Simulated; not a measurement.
Computed results, one entry a study.

## A hypothetical structure for Mg3Pb2S2

The structure is trigonal, space group R-3m (No. 166). The conventional cell has a = 6.263 Å, b = 6.263 Å, c = 14.442 Å, α = 90.00°, β = 90.00°, γ = 120.00°. Nearest to Pb lie 2 S at 3.10 Å and 6 Mg at 3.13 Å. Nearest to Pb lie 6 Mg at 3.01 Å. S has 3 Mg at 2.49 Å and 1 Pb at 3.10 Å nearest. Mg has 2 S at 2.49 Å nearest. Farther neighbours and most contacts between anions are not listed.

```
method               : DFT, PBEsol, plane-wave PAW, files of the set soft_1, scalar-relativistic, no spin, cell and ions relaxed at zero pressure; PAW set soft_1
program              : unnamed code
settings             : cutoff 420 eV, 6×6×6 k-mesh, Fermi-Dirac occupations, smearing width 0.05 eV, PAW set soft 1
cost                 : 1 run, 12 s in all on 4 threads of INTEL XEON PLATINUM 8581C at 2.10GHz (Emerald Rapids), shared host (the runs of this entry)
notes                : Spin-orbit coupling is left out, which can matter for elements this heavy.
space group, relaxed : R-3m
conventional cell    : a = 6.263, b = 6.263, c = 14.442 Å; α = 90.0°, β = 90.0°, γ = 120.0°
volume per atom      : 23.36 Å³ (guess 22.83)
```

Mg3Pb2S2 relaxes to R-3m with a = 6.263, b = 6.263 and c = 14.442 Å. The guessed volume was 2 % too small.

### A hypothetical structure for CrFeSiN

Symmetry: P-3m1, No. 164, trigonal system. Conventional cell: a = 2.811 Å, b = 2.811 Å, c = 11.841 Å, α = 90.00°, β = 90.00°, γ = 120.00°. Fe has 3 N at 1.94 Å and 3 Si at 2.46 Å nearest. Cr has 3 N at 1.95 Å and 3 Si at 2.53 Å nearest. Si has 3 Fe at 2.46 Å and 3 Cr at 2.53 Å nearest. N has 6 Fe at 1.94 Å nearest. Nearest to N lie 6 Cr at 1.95 Å. Farther neighbours and most contacts between anions are not listed.

```
method               : DFT, PBE, plane-wave PAW, files of the set soft_1, scalar-relativistic, ferromagnetic start, cell and ions relaxed at zero pressure; PAW set soft_1
program              : unnamed code
settings             : cutoff 420 eV, 11×11×3 k-mesh, Fermi-Dirac occupations, smearing width 0.05 eV, collinear spin, PAW set soft 1, starting moments 3 3 3 3 0 0 0 0 μB
cost                 : 1 run, 86 s in all on 4 threads of INTEL XEON PLATINUM 8581C at 2.10GHz (Emerald Rapids), shared host (the runs of this entry)
notes                : The program’s warnings: seeded moment not kept.
space group, relaxed : P-3m1
conventional cell    : a = 2.811, b = 2.811, c = 11.841 Å; α = 90.0°, β = 90.0°, γ = 120.0°
volume per atom      : 10.13 Å³ (guess 10.28)
total moment         : 0.00 μB in the cell of 8 atoms
```

CrFeSiN relaxes to P-3m1 with a = 2.811, b = 2.811 and c = 11.841 Å. The guessed volume was near the relaxed one.

[Logs are printed without paths, hosts, clocks, repeated set-up lines and the standing remarks that a program may print on its own settings, such as how far it seeks lower states.]

[Hosts, paths, dates, database ids (printed as entryN), source tags and the programs' standing remarks are cut or masked in the printed files.]
